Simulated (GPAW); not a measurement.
# Local fields in the sheet polarisability of CdBr2 (1T monolayer), part 2 of 2

What do local fields do to the response of CdBr2 (1T monolayer)?

GPAW 26.7.0; LDA and many-body steps on it, plane waves.

So far. Step 3 (RPA response): The static value is 1.65. Step 4 (RPA response, local-field cutoff (15×15×1 mesh, 247 …): The static value is 1.63.

## Step 6: RPA response, scissors (15×15×1 mesh, 247 bands, screening to 50 eV, broadening 0.2 eV)

Level of this step: linear response, RPA, on LDA, plane waves, PAW (GPAW).

The input, run.py:

```python
import json
import numpy as np
from gpaw.mpi import world
from gpaw.response.df import DielectricFunction

df = DielectricFunction('full.gpw',
    ecut=50,
    nbands=247,
    eta=0.2,
    frequencies={'type': 'nonlinear', 'domega0': 0.05, 'omega2': 10.0},
    intraband=False,
    truncation='2D',
    eshift=1.0,
    txt='df.txt')
res = {'optical': {}, 'eels': []}
for d in 'x':
    y0, y = df.get_polarizability(direction=d, xc='RPA', filename=None)
    res['optical'][d] = [y0.real, y0.imag, y.real, y.imag]
res['w'] = df.get_frequencies()
for q_c in []:
    res['eels'].append(df.get_eels_spectrum(q_c=q_c, xc='RPA', filename=None))

if world.rank == 0:
    with open('result.json', 'w') as f:
        json.dump(res, f, default=lambda x: x.tolist())
```

Run with:

```console
$ mpirun -n 4 gpaw python run.py
```

Numbers of over 12 decimals in the logs are rounded to 6 here.

Output:

```text
Using integrator: PointIntegrator
NonLinearFrequencyDescriptor(from 0.000 to 83.949 eV, 376 points)
Nonperiodic BCs:  [False False  True]
Using integrator: PointIntegrator
NonLinearFrequencyDescriptor(from 0.000 to 83.949 eV, 376 points)
Nonperiodic BCs:  [False False  True]

Calculating chi0 body with:
    Ground state adapter containing:
    Number of spins: 1
    Number of kpoints: 225
    Number of irreducible kpoints: 27
    Number of completely occupied states: 13
    Number of partially occupied states: 13
    Occupied states memory: 5.55419921875 M / cpu

[...]
Number of spins: 1
    Number of kpoints: 225
    Number of irreducible kpoints: 27
    Number of completely occupied states: 13
    Number of partially occupied states: 13
    Occupied states memory: 5.55419921875 M / cpu

    Linear response parametrization:
    Number of frequency points: 376
    Planewave cutoff: 50.0
    Number of bands: 247
    Number of planewaves: 137
    Broadening (eta): 0.2
Integrating chi0 head and wings.

Symmetries of q_c:
    Direct symmetries (Uq -> q): 12
    Indirect symmetries (TUq -> q): 0
In total 12 allowed symmetries.

  [... matrices ...]
27 groups of equivalent kpoints. 88.0% reduction.

Integral kind: spectral function wings
```

It took 24 s on 4 MPI ranks of Arm Neoverse V1, shared host; peak memory 2.4 GiB; 95 s of CPU time.

Numbers from this step:

```yaml
static_polarisability_of_the_sheet_a: 1.451
the_same_without_local_fields: 1.689
```

The static value is 1.45.

RPA, broadening 0.2 eV. Table of Im polarisability of the sheet by photon energy; read off at these points:

```csv
photon energy (eV),"xx, no local fields (Å)","xx, local fields (Å)"
0.0,0,0
1.0,0.0118,0.0100
2.0,0.0272,0.0232
3.0,0.0545,0.0468
4.0,0.136,0.119
5.0,1.08,0.999
6.0,1.95,1.57
7.0,4.08,3.43
7.2,4.61,3.99
8.0,2.63,2.44
9.0,2.51,1.81
9.2,2.53,1.89
10.0,2.35,1.77
11.0,2.04,1.57
12.0,1.28,1.19
13.0,0.968,0.902
14.0,0.713,0.653
15.0,0.644,0.622
16.0,0.579,0.502
17.0,0.431,0.407
18.0,0.354,0.334
19.0,0.292,0.251
20.0,0.275,0.263
21.0,0.283,0.288
22.0,0.209,0.263
23.0,0.181,0.228
24.0,0.158,0.201
25.0,0.137,0.184
26.0,0.129,0.175
27.0,0.112,0.176
28.0,0.101,0.151
29.0,0.0952,0.144
30.0,0.0887,0.156
31.0,0.0879,0.148
32.0,0.0770,0.133
33.0,0.0689,0.118
34.0,0.0628,0.0988
35.0,0.0536,0.0860
36.0,0.0549,0.0781
37.0,0.0530,0.0724
38.0,0.0522,0.0675
39.0,0.0458,0.0597
```

## Step 7: RPA response, no empty band (15×15×1 mesh, 13 bands, screening to 30 eV, broadening 0.2 eV)

Changes to run.py since step 6:

```diff
@@ -6,4 +6,4 @@
 df = DielectricFunction('full.gpw',
-    ecut=50,
-    nbands=247,
+    ecut=30,
+    nbands=13,
     eta=0.2,
@@ -12,3 +12,2 @@
     truncation='2D',
-    eshift=1.0,
     txt='df.txt')
```

Run with:

```console
$ mpirun -n 4 gpaw python run.py
```

Output:

```text
Using integrator: PointIntegrator
NonLinearFrequencyDescriptor(from 0.000 to 14.097 eV, 179 points)
Nonperiodic BCs:  [False False  True]
Using integrator: PointIntegrator
NonLinearFrequencyDescriptor(from 0.000 to 14.097 eV, 179 points)
Nonperiodic BCs:  [False False  True]

Calculating chi0 body with:
    Ground state adapter containing:
    Number of spins: 1
    Number of kpoints: 225
    Number of irreducible kpoints: 27
    Number of completely occupied states: 13
    Number of partially occupied states: 13
    Occupied states memory: 5.55419921875 M / cpu

[...]
Ground state adapter containing:
    Number of spins: 1
    Number of kpoints: 225
    Number of irreducible kpoints: 27
    Number of completely occupied states: 13
    Number of partially occupied states: 13
    Occupied states memory: 5.55419921875 M / cpu

    Linear response parametrization:
    Number of frequency points: 179
    Planewave cutoff: 30.0
    Number of bands: 13
    Number of planewaves: 67
    Broadening (eta): 0.2
Integrating chi0 head and wings.

Symmetries of q_c:
    Direct symmetries (Uq -> q): 12
    Indirect symmetries (TUq -> q): 0
In total 12 allowed symmetries.

  [... matrices ...]
27 groups of equivalent kpoints. 88.0% reduction.

Integral kind: spectral function wings
```

It took 4.4 s on 4 MPI ranks; peak memory 1.1 GiB; 17 s of CPU time.

This step gave:

```
static polarisability of the sheet (Å) : 0
the same without local fields          : 0
```

The run ended normally, though the input holds a fault or crude settings.

The fault put into this input: no empty band.

## Step 8: The runs together

Times are wall times on 4 MPI ranks of Arm Neoverse V1, shared host, good to a factor of about two.

The polarisability of a sheet is α = (ε − 1) L / 4π, with L the height of the cell, and does not depend on L.

| run | static polarisability (Å) | without local fields | time |
| --- | --- | --- | --- |
| RPA response | 1.65 | 1.93 | 3.4 min |
| RPA response, local-field cutoff (15×15×1 mesh, 247 bands, screening to 100 eV, broadening 0.2 eV) | 1.63 | 1.93 | 1.8 min |
| RPA response, fewer bands (15×15×1 mesh, 15 bands, screening to 50 eV, broadening 0.2 eV) | 1.10 | 1.16 | 5.1 s |
| RPA response, scissors (15×15×1 mesh, 247 bands, screening to 50 eV, broadening 0.2 eV) | 1.45 | 1.69 | 24 s |

## Step 9: Outcome

```
RPA response                                                                                       : static polarisability (Å) 1.65
RPA response, local-field cutoff (15×15×1 mesh, 247 bands, screening to 100 eV, broadening 0.2 eV) : static polarisability (Å) 1.63
RPA response, fewer bands (15×15×1 mesh, 15 bands, screening to 50 eV, broadening 0.2 eV)          : static polarisability (Å) 1.10
RPA response, scissors (15×15×1 mesh, 247 bands, screening to 50 eV, broadening 0.2 eV)            : static polarisability (Å) 1.45
```

In words: In the optical limit the electronic static polarisability (Å) is 1.65, against 1.93 without local fields. RPA response, local-field cutoff (15×15×1 mesh, 247 bands, screening to 100 eV, broadening 0.2 eV): static polarisability (Å) = 1.63. RPA response, fewer bands (15×15×1 mesh, 15 bands, screening to 50 eV, broadening 0.2 eV): static polarisability (Å) = 1.10. RPA response, scissors (15×15×1 mesh, 247 bands, screening to 50 eV, broadening 0.2 eV): static polarisability (Å) = 1.45. ε(0) converges slowly with a Γ-centred mesh, and this one is not shown settled. Unless a shift is named, the levels are those of the density functional, and only a kernel with a long-range part can bind an exciton.

[Paths, hosts, dates, memory and timing lines, banners, echoed tables and standing remarks are left out of the program output.]

[Logs are printed without paths, hosts, clocks, repeated set-up lines and the standing remarks that a program may print on its own settings, such as how far it seeks lower states.]

[Runs of the session that timed out or met a known fault of the program may be left out.]

[Hosts, paths, dates, database ids (printed as entryN), source tags and the programs' standing remarks are cut or masked in the printed files.]
